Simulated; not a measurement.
**CaS (001) on Al(100): work function and capacitance**

Wanted: Δφ, ε and EOT of CaS (001) on Al(100).

Method: plane-wave DFT, PBEsol-D3(BJ), built-in PAW.

## (1) The starting structure

The cell holds 8 atoms: 8 Al. Cell: a = 4.023 Å, b = 4.023 Å, c = 24.107 Å, α = 90.0°, β = 90.0°, γ = 90.0°. Vacuum lies along c.

## (2) The bare metal

The metal alone, strained to the film's lattice, gives the work function from which the change is counted. The dipole correction removes the false field that a one-sided slab makes across the periodic vacuum, so each face gets a flat vacuum level of its own.

File input.yaml:

```yaml
crystal:
  lattice:
    - [4.02343758, 0.0, 0.0]
    - [0.0, 4.02343758, 0.0]
    - [0.0, 0.0, 24.1070642129]
  atoms:
    - { symbol: Al, position: [0.0, 0.5, 0.3733345513] }
    - { symbol: Al, position: [0.5, 0.0, 0.3733345513] }
    - { symbol: Al, position: [0.0, 0.0, 0.4577781838] }
    - { symbol: Al, position: [0.5, 0.5, 0.4577781838] }
    - { symbol: Al, position: [0.0, 0.5, 0.5422218162] }
    - { symbol: Al, position: [0.5, 0.0, 0.5422218162] }
    - { symbol: Al, position: [0.0, 0.0, 0.6266654487] }
    - { symbol: Al, position: [0.5, 0.5, 0.6266654487] }
kpoints:
  mp_grid: { grid: [8, 8, 1] }
hamiltonian:
  xc: pbesol
  dispersion: d3bj
scf:
  occupations: { method: fermi_dirac, width: 0.1 }
  convergence: { dr2_threshold: 1.0e-09 }
efield:
  axis: 3
  dipole_correction: true
  ramp_position: 0.97
  ramp_width: 0.06
relax:
  f_tol: 0.005
  max_steps: 90
  constraints: [{ sites: [0, 1, 2, 3] }]
output:
  write_potential: true
  write_density: true
  volumetric_format: npy
```

Command:

```
$ dft run input.yaml --threads 8 --pin off --max-ram 12288MiB --backend cpu --events-out ev --progress --plain --runs-dir out
```

Numbers of over 12 decimals in the logs are rounded to 6 here.

The program printed:

```text
Engine: dft, aarch64-unknown-linux-gnu
Pseudopotentials: kind: paw
Pseudopotential: Al, paw, valence charge 3, recommended cutoff 420 eV (normal), Al.paw
Functional definition: PBEsol
  exchange = pbesol_x
  correlation = pbesol_c
Crystal: 8 atoms, lattice volume = 390.246 Å³
Basis set: ecut = 420 eV, 7665 PW (Γ), exchange–correlation on 54×54×324 points (8 copies of the dense FFT grid, shifted against one another)
Bands: 20, of which v1, the nominal top of the filled ones, is band 12 counted from 1 (11 counted from 0)
Symmetry: 16 space group operations
k-points: 15 of 64
Non-local potential: Al, projectors of the file, l = 0: 2, l = 1: 2, l = 2: 1
PAW form: soft (Blöchl's): semilocal exchange-correlation on the pseudo side does not see the compensation charge
PAW frozen core: Al, regenerated for the run's functional, and the local potential with it (the file was generated under x = pbe(κ = 0.804, μ = 0.219515), c = pbe(β = 0.066725))
PAW one-centre angular grid: Al, 110 points (default); XC on 64 Gauss nodes
Initial density: superposition of atomic densities (neutral atoms: chi_scale 0, normalization atom), corrected by the library's trained network
Initial wavefunctions: pseudopotential atomic-orbital guess
Functional: x = pbesol(κ = 0.804, μ = 0.123457), c = pbesol(β = 0.046)
SCF iter   1: F=—  HF=-4195.954080 eV  |F-HF|=—  |Δ(HF+E_count)|=         —  Δρ=1.33e-3  dr2=5.48e-2  ethr=1.77e-3  p=0.000 e·Å  D=5.60e-14 V/Å  ΔV_dip=-0.00 eV  dr2_dipole=7.32e-8  V_vac-E_F(+/−)=4.26/4.26 eV  ⟨swp⟩=8.5  Hψ=2130  notcnv=0
efield: sawtooth ramp at fractional position 0.9700 (set: `efield.ramp_position`, or a place that a band, a saddle search or an elastic batch's reference lends), width 0.0600; the density the first Hamiltonian is built on has a dipole p = 0.000 e·Å; the dipole correction subtracts the counter field D = 5.60e-14 V/Å, which shifts the + side's vacuum level by -0.00 eV against the − side's; the planar-averaged density in the ramp window peaks in size at 5.9e-6 e/Å³
preconditioner: auto → LDOS  [metal: Δε(μ)=0.048 eV  Ē_g=6.125 eV  σ=0.100 eV  W_gap=0.12  n_scr=32 (ndim 8)  ℏωp=9.2 eV  f_vac=0.539  D(μ)=3.04/eV (n_scr^D=8)  β→1.0]
SCF iter   2: F=—  HF=-4195.950144 eV  |F-HF|=—  |Δ(HF+E_count)|=   3.94e-3  Δρ=3.97e-4  dr2=1.68e-3  ethr=2.29e-4  p=-0.000 e·Å  D=-1.01e-6 V/Å  ΔV_dip=0.00 eV  dr2_dipole=1.04e-8  V_vac-E_F(+/−)=4.33/4.33 eV  ⟨swp⟩=1.8  Hψ=458  notcnv=0
SCF iter   3: F=—  HF=-4195.950338 eV  |F-HF|=—  |Δ(HF+E_count)|=   1.94e-4  Δρ=8.59e-5  dr2=1.59e-4  ethr=6.98e-6  p=0.000 e·Å  D=1.12e-5 V/Å  ΔV_dip=-0.00 eV  dr2_dipole=2.54e-10  V_vac-E_F(+/−)=4.35/4.35 eV  ⟨swp⟩=2.2  Hψ=523  notcnv=0
SCF iter   4: F=—  HF=-4195.950329 eV  |F-HF|=—  |Δ(HF+E_count)|=   8.34e-6  Δρ=1.95e-5  dr2=3.21e-6  ethr=6.62e-7  p=-0.000 e·Å  D=-8.72e-7 V/Å  ΔV_dip=0.00 eV  dr2_dipole=2.75e-10  V_vac-E_F(+/−)=4.35/4.35 eV  ⟨swp⟩=2.3  Hψ=395  notcnv=0
SCF iter   5: F=—  HF=-4195.950328 eV  |F-HF|=—  |Δ(HF+E_count)|=   1.36e-6  Δρ=4.77e-6  dr2=1.03e-7  ethr=1.34e-8  p=0.000 e·Å  D=5.38e-7 V/Å  ΔV_dip=-0.00 eV  dr2_dipole=5.32e-10  V_vac-E_F(+/−)=4.35/4.35 eV  ⟨swp⟩=2.3  Hψ=530  notcnv=0
SCF iter   6: F=—  HF=-4195.950379 eV  |F-HF|=—  |Δ(HF+E_count)|=   5.07e-5  Δρ=8.29e-7  dr2=6.80e-9  ethr=4.28e-10  p=-0.000 e·Å  D=-3.34e-7 V/Å  ΔV_dip=0.00 eV  dr2_dipole=1.97e-10  V_vac-E_F(+/−)=4.35/4.35 eV  ⟨swp⟩=2.1  Hψ=501  notcnv=0
SCF iter   7: F=-4195.950379 eV  HF=-4195.950379 eV  |F-HF|=7.67e-10  |Δ(HF+E_count)|=   8.09e-9  Δρ=2.30e-7  dr2=5.59e-10  ethr=4.17e-12  p=0.000 e·Å  D=2.82e-7 V/Å  ΔV_dip=-0.00 eV  dr2_dipole=2.35e-12  V_vac-E_F(+/−)=4.35/4.35 eV  ⟨swp⟩=9.5  Hψ=1890  notcnv=0
SCF 1 converged in 7 iterations: F = -4195.950379 eV  dr2 = 5.59e-10
  greatest PAW one-centre occupation: 0.477 electrons in one spin orbital (limit 2), on the Al atom at site 1 (counted from 0), in its partial waves of l = 0
relax step   1: F+E_penalty+E_count = -4195.95037860 eV  Δ(F+E_penalty+E_count) = +0.000e0 eV  max|allowed force component| = 9.837e-2 eV/Å  Δτ_max = 0.0000 Å  (7 SCF iters, accepted)
Initial density: handed on by an earlier stage of this run
Initial wavefunctions: those handed on with the density
iter 1 solved again at ethr=1.96e-4 eV; its pass at ethr=3.10e-3 eV (dr2=4.70e-2 eV) is discarded
SCF iter   1: F=—  HF=-4195.958005 eV  |F-HF|=—  |Δ(HF+E_count)|=         —  Δρ=1.23e-3  dr2=4.68e-2  ethr=1.96e-4  p=0.000 e·Å  D=2.80e-7 V/Å  ΔV_dip=-0.00 eV  dr2_dipole=6.81e-3  V_vac-E_F(+/−)=4.36/4.36 eV  ⟨swp⟩=2.1  Hψ=1530  notcnv=0
efield: sawtooth ramp at fractional position 0.9700 (set: `efield.ramp_position`, or a place that a band, a saddle search or an elastic batch's reference lends), width 0.0600; the density the first Hamiltonian is built on has a dipole p = 0.000 e·Å; the dipole correction subtracts the counter field D = 2.80e-7 V/Å, which shifts the + side's vacuum level by -0.00 eV against the − side's; the planar-averaged density in the ramp window peaks in size at 1.5e-7 e/Å³
preconditioner: auto → LDOS  [metal: Δε(μ)=0.065 eV  Ē_g=6.166 eV  σ=0.100 eV  W_gap=0.16  n_scr=32 (ndim 8)  ℏωp=9.2 eV  f_vac=0.542  D(μ)=3.03/eV (n_scr^D=8)  β→1.0]
SCF iter   2: F=—  HF=-4195.952520 eV  |F-HF|=—  |Δ(HF+E_count)|=   5.48e-3  Δρ=2.99e-4  dr2=1.91e-3  ethr=1.95e-4  p=0.002 e·Å  D=1.01e-3 V/Å  ΔV_dip=-0.02 eV  dr2_dipole=1.31e-4  V_vac-E_F(+/−)=4.35/4.38 eV  ⟨swp⟩=1.8  Hψ=371  notcnv=0
SCF iter   3: F=—  HF=-4195.952720 eV  |F-HF|=—  |Δ(HF+E_count)|=   2.00e-4  Δρ=1.42e-4  dr2=5.13e-4  ethr=7.94e-6  p=-0.001 e·Å  D=-4.01e-4 V/Å  ΔV_dip=0.01 eV  dr2_dipole=1.98e-5  V_vac-E_F(+/−)=4.38/4.37 eV  ⟨swp⟩=2.1  Hψ=455  notcnv=0
SCF iter   4: F=—  HF=-4195.952675 eV  |F-HF|=—  |Δ(HF+E_count)|=   4.50e-5  Δρ=2.94e-5  dr2=1.72e-5  ethr=2.14e-6  p=-0.000 e·Å  D=-2.91e-5 V/Å  ΔV_dip=0.00 eV  dr2_dipole=2.80e-7  V_vac-E_F(+/−)=4.38/4.37 eV  ⟨swp⟩=2.3  Hψ=404  notcnv=0
SCF iter   5: F=—  HF=-4195.952684 eV  |F-HF|=—  |Δ(HF+E_count)|=   8.72e-6  Δρ=7.65e-6  dr2=8.99e-7  ethr=7.15e-8  p=-0.000 e·Å  D=-1.98e-4 V/Å  ΔV_dip=0.00 eV  dr2_dipole=4.15e-8  V_vac-E_F(+/−)=4.38/4.37 eV  ⟨swp⟩=2.2  Hψ=480  notcnv=0
SCF iter   6: F=—  HF=-4195.952735 eV  |F-HF|=—  |Δ(HF+E_count)|=   5.04e-5  Δρ=2.00e-6  dr2=8.00e-8  ethr=3.75e-9  p=-0.000 e·Å  D=-2.10e-4 V/Å  ΔV_dip=0.01 eV  dr2_dipole=3.27e-9  V_vac-E_F(+/−)=4.38/4.37 eV  ⟨swp⟩=2.4  Hψ=479  notcnv=0
SCF iter   7: F=—  HF=-4195.952735 eV  |F-HF|=—  |Δ(HF+E_count)|=   4.21e-8  Δρ=5.21e-7  dr2=4.45e-9  ethr=3.33e-10  p=-0.000 e·Å  D=-2.15e-4 V/Å  ΔV_dip=0.01 eV  dr2_dipole=6.31e-11  V_vac-E_F(+/−)=4.38/4.37 eV  ⟨swp⟩=2.3  Hψ=425  notcnv=0
SCF iter   8: F=-4195.952735 eV  HF=-4195.952735 eV  |F-HF|=1.93e-10  |Δ(HF+E_count)|=   3.33e-9  Δρ=8.02e-8  dr2=4.87e-11  ethr=4.17e-12  p=-0.000 e·Å  D=-2.16e-4 V/Å  ΔV_dip=0.01 eV  dr2_dipole=6.61e-12  V_vac-E_F(+/−)=4.38/4.37 eV  ⟨swp⟩=9.1  Hψ=1833  notcnv=0
SCF 2 converged in 8 iterations: F = -4195.952735 eV  dr2 = 4.87e-11
  greatest PAW one-centre occupation: 0.478 electrons in one spin orbital (limit 2), on the Al atom at site 1 (counted from 0), in its partial waves of l = 0
relax step   2: F+E_penalty+E_count = -4195.95273457 eV  Δ(F+E_penalty+E_count) = -2.356e-3 eV  max|allowed force component| = 5.666e-2 eV/Å  Δτ_max = 0.0842 Å  (8 SCF iters, accepted)
SCF iter   1: F=—  HF=-4195.957321 eV  |F-HF|=—  |Δ(HF+E_count)|=         —  Δρ=5.11e-4  dr2=7.48e-3  ethr=3.39e-4  p=-0.000 e·Å  D=-2.16e-4 V/Å  ΔV_dip=0.01 eV  dr2_dipole=8.03e-4  V_vac-E_F(+/−)=4.37/4.37 eV  ⟨swp⟩=2.5  Hψ=849  notcnv=0
efield: sawtooth ramp at fractional position 0.9700 (set: `efield.ramp_position`, or a place that a band, a saddle search or an elastic batch's reference lends), width 0.0600; the density the first Hamiltonian is built on has a dipole p = -0.000 e·Å; the dipole correction subtracts the counter field D = -2.16e-4 V/Å, which shifts the + side's vacuum level by +0.01 eV against the − side's; the planar-averaged density in the ramp window peaks in size at 3.9e-8 e/Å³
preconditioner: auto → LDOS  [metal: Δε(μ)=0.057 eV  Ē_g=6.136 eV  σ=0.100 eV  W_gap=0.14  n_scr=32 (ndim 8)  ℏωp=9.2 eV  f_vac=0.539  D(μ)=3.01/eV (n_scr^D=8)  β→1.0]
SCF iter   2: F=—  HF=-4195.956343 eV  |F-HF|=—  |Δ(HF+E_count)|=   9.78e-4  Δρ=1.53e-4  dr2=9.72e-4  ethr=3.12e-5  p=-0.001 e·Å  D=-5.73e-4 V/Å  ΔV_dip=0.01 eV  dr2_dipole=1.29e-4  V_vac-E_F(+/−)=4.38/4.37 eV  ⟨swp⟩=2.3  Hψ=562  notcnv=0
SCF iter   3: F=—  HF=-4195.956290 eV  |F-HF|=—  |Δ(HF+E_count)|=   5.24e-5  Δρ=6.94e-5  dr2=1.30e-4  ethr=4.05e-6  p=-0.000 e·Å  D=-2.48e-5 V/Å  ΔV_dip=0.00 eV  dr2_dipole=3.38e-6  V_vac-E_F(+/−)=4.37/4.37 eV  ⟨swp⟩=2.4  Hψ=401  notcnv=0
SCF iter   4: F=—  HF=-4195.956279 eV  |F-HF|=—  |Δ(HF+E_count)|=   1.14e-5  Δρ=1.43e-5  dr2=6.03e-6  ethr=5.44e-7  p=-0.000 e·Å  D=-1.17e-4 V/Å  ΔV_dip=0.00 eV  dr2_dipole=3.99e-7  V_vac-E_F(+/−)=4.37/4.36 eV  ⟨swp⟩=1.7  Hψ=391  notcnv=0
SCF iter   5: F=—  HF=-4195.956297 eV  |F-HF|=—  |Δ(HF+E_count)|=   1.85e-5  Δρ=2.48e-6  dr2=8.25e-8  ethr=2.51e-8  p=-0.000 e·Å  D=-1.04e-4 V/Å  ΔV_dip=0.00 eV  dr2_dipole=1.86e-8  V_vac-E_F(+/−)=4.37/4.36 eV  ⟨swp⟩=2.6  Hψ=487  notcnv=0
SCF iter   6: F=—  HF=-4195.956348 eV  |F-HF|=—  |Δ(HF+E_count)|=   5.10e-5  Δρ=6.00e-7  dr2=4.46e-9  ethr=3.44e-10  p=-0.000 e·Å  D=-9.30e-5 V/Å  ΔV_dip=0.00 eV  dr2_dipole=3.35e-11  V_vac-E_F(+/−)=4.37/4.36 eV  ⟨swp⟩=2.8  Hψ=526  notcnv=0
SCF iter   7: F=-4195.956348 eV  HF=-4195.956348 eV  |F-HF|=8.43e-10  |Δ(HF+E_count)|=   1.39e-8  Δρ=1.72e-7  dr2=4.78e-10  ethr=4.17e-12  p=-0.000 e·Å  D=-9.07e-5 V/Å  ΔV_dip=0.00 eV  dr2_dipole=2.75e-11  V_vac-E_F(+/−)=4.37/4.36 eV  ⟨swp⟩=8.7  Hψ=1786  notcnv=0
SCF 3 converged in 7 iterations: F = -4195.956348 eV  dr2 = 4.78e-10
relax step   3: F+E_penalty+E_count = -4195.95634839 eV  Δ(F+E_penalty+E_count) = -3.614e-3 eV  max|allowed force component| = 3.800e-3 eV/Å  Δτ_max = 0.0365 Å  (7 SCF iters, accepted)
NSCF: frozen V_eff on 15 k-points
the band table was solved once a step of the walk had ended and its energy, with any forces and stress, was formed, with the checks that follow a solve (2199 applications of the Hamiltonian). They found nothing against the state; the energy, forces and stress were not computed again (output.eigenvalues in the input reference)
WARN: The input density's exchange-correlation potential varies sharply where the density is thin. Do not read a vacuum level from v_tot or v_xc, or from such a field of the output density. On a cell that repeats whose density bears no net charge and no dipole along the vacuum's axis use v_es (v_loc + v_h of the components); under efield.dipole_correction with no amplitude use v_es + v_field, which holds any external [...]
SCF converged after 7 iterations
Free energy (F): -4195.956348 eV
Harris-Foulkes:  -4195.956348 eV  (|F-HF|=8.43e-10)
Internal energy: -4195.856723 eV  (E = F + TS)
E sigma→0 (E₀):  -4195.906536 eV
Entropy (-TS):   -0.099626 eV (-12.453 meV/atom)
Fermi energy:    -0.180102 eV
Dipole field:    D = -0.000096 V/Å  (p = -0.000207 e·Å, saw-weighted, corrected)
Work function:   Φ+ = 4.3659 eV   Φ− = 4.3636 eV
Levels:          The Fermi level and band energies are counted from a zero that moves with the ramp; work functions are not
--- Per-component energies (eV) ---
  E_band       = -101.905412
  E_kinetic    = 173.698188
  E_local      = -5636.953176  (includes V_loc(G=0)·N_el)
  E_nonlocal   = 84.340612
  E_hartree    = 2765.792065
  E_xc         = -309.605381
  E_vxc        = -225.857787  (∫ρ·V_xc dr)
  E_paw        = -3637.395232  (= ΣΔE_a)
  E_vpaw       = -28.716731  (= ΣTr[D̂ρ^β])
  E_aug_tail   = -0.000020  (compensation charges beyond the density's cutoff)
  E_efield     = 0.000000  (sawtooth field / dipole correction)
  E_vefield    = -0.000050  (∫n·V_field dr)
  E_ewald      = 2365.831321
  E_disp       = -1.718212  (pairwise vdW)
  E_core_change = 0.153112  (= ΣΔE_core)
  E_smearing   = -0.099626  (= −TS)
  E_closure    = 0.000000  (closes the sum)
  Σ components = -4195.956348   (vs F -4195.956348, Δ=0.00e0)
--- Forces (eV/Å), atoms counted from 1 ---
  atom   1  Al    -0.00000000     0.00000000     0.01578934
  atom   2  Al    -0.00000000     0.00000000     0.01578934
  atom   3  Al     0.00000000     0.00000000    -0.02134923
  atom   4  Al     0.00000000     0.00000000    -0.02134923
  atom   5  Al     0.00000000    -0.00000000     0.00176231
  atom   6  Al     0.00000000     0.00000000     0.00176231
  atom   7  Al     0.00000000     0.00000000     0.00380015
  atom   8  Al     0.00000000     0.00000000     0.00380015
  max |Σ_I F_I| component: 5.12e-6 eV/Å
--- Band table (eV; the first three rows and the last of 15) ---
  k-point 0: bands = [... 8 lower, -1.3244, -1.3020, -1.2950, 0.1794, 0.1859, 0.6534, 0.6534, 1.2913, ... 4 higher]
  k-point 1: bands = [... 8 lower, -1.1940, -1.1310, -0.7140, 0.1828, 0.5639, 0.7835, 1.4202, 1.7543, ... 4 higher]
  k-point 2: bands = [... 8 lower, -1.6275, -0.8028, -0.7375, 0.4149, 0.6869, 1.1737, 1.7829, 2.0555, ... 4 higher]
  k-point 14: bands = [... 8 lower, -2.9350, -2.9350, -2.9319, -2.9319, -0.1160, -0.1160, -0.1138, -0.1138, ... 4 higher]
--- Relaxed structure (3 steps of the walk, 3 accepted, 0 SCFs on fresh bases) ---
  F+E_penalty+E_count = -4195.95634839 eV   max|allowed force component| = 3.800e-3 eV/Å
  atoms:
    - { symbol: Al, position: [0.0, 0.500000, 0.373335] }
    - { symbol: Al, position: [0.500000, 0.0, 0.373335] }
    - { symbol: Al, position: [0.0, 0.0, 0.457778] }
    - { symbol: Al, position: [0.500000, 0.500000, 0.457778] }
    - { symbol: Al, position: [0, 0.500000, 0.540562] }
    - { symbol: Al, position: [0.500000, 0.0, 0.540562] }
    - { symbol: Al, position: [0, 0, 0.624686] }
    - { symbol: Al, position: [0.500000, 0.500000, 0.624686] }
```

The job ended after 7.2 s (8 threads of Arm Neoverse N1, shared host; peak memory 0.77 GiB; 52 s of CPU time).

The steps of the relaxation:

```tsv
step	energy less that of the first step (eV)	largest force component (eV/Å)
1	0.0000	0.0984
2	-0.0024	0.0567
3	-0.0060	0.0038
```

The run keeps the 16 symmetry operations that it works with, so distortions that break them were not tested.

The atoms that moved most (Å):

```tsv
atom	dx	dy	dz	length
Al7	0.000	0.000	-0.048	0.048
Al8	0.000	0.000	-0.048	0.048
Al5	0.000	0.000	-0.040	0.040
Al6	0.000	0.000	-0.040	0.040
```

Numbers from this step:

```
energy at zero smearing   : -4195.9065 eV
work function, upper face : 4.366 eV
dipole along the normal   : -2.07e-4 e·Å
```

Running mean over 2.036 and then 2.845 Å of the planar mean; the ramp of the sawtooth is left out. Table of electron's electrostatic potential energy less the Fermi level by z:

```tsv
z (Å)	electron's electrostatic potential energy less the Fermi level (eV)
3	4.36
4	4.36
5	4.34
6	4.04
7	2.47
8	-0.389
9	-3.11
10	-4.45
11	-4.67
12	-4.71
13	-4.69
14	-4.50
15	-3.26
16	-0.571
17	2.32
18	4.00
19	4.33
20	4.36
21	4.37
```

The relaxation took 3 steps and lowered the energy by 0.0060 eV; the largest force on the free atoms ends at 0.0038 eV/Å.

The work function of the upper face is 4.37 eV.

[end of part 1 of 6]

[Logs are printed without paths, hosts, clocks, repeated set-up lines and the standing remarks that a program may print on its own settings, such as how far it seeks lower states.]

[Hosts, paths, dates, database ids (printed as entryN), source tags and the programs' standing remarks are cut or masked in the printed files.]

[Maps of the electrostatic potential energy from the program leave out the sawtooth potential of an applied field or a dipole correction, so their vacuum need not be flat; planar profiles and work functions include it.]
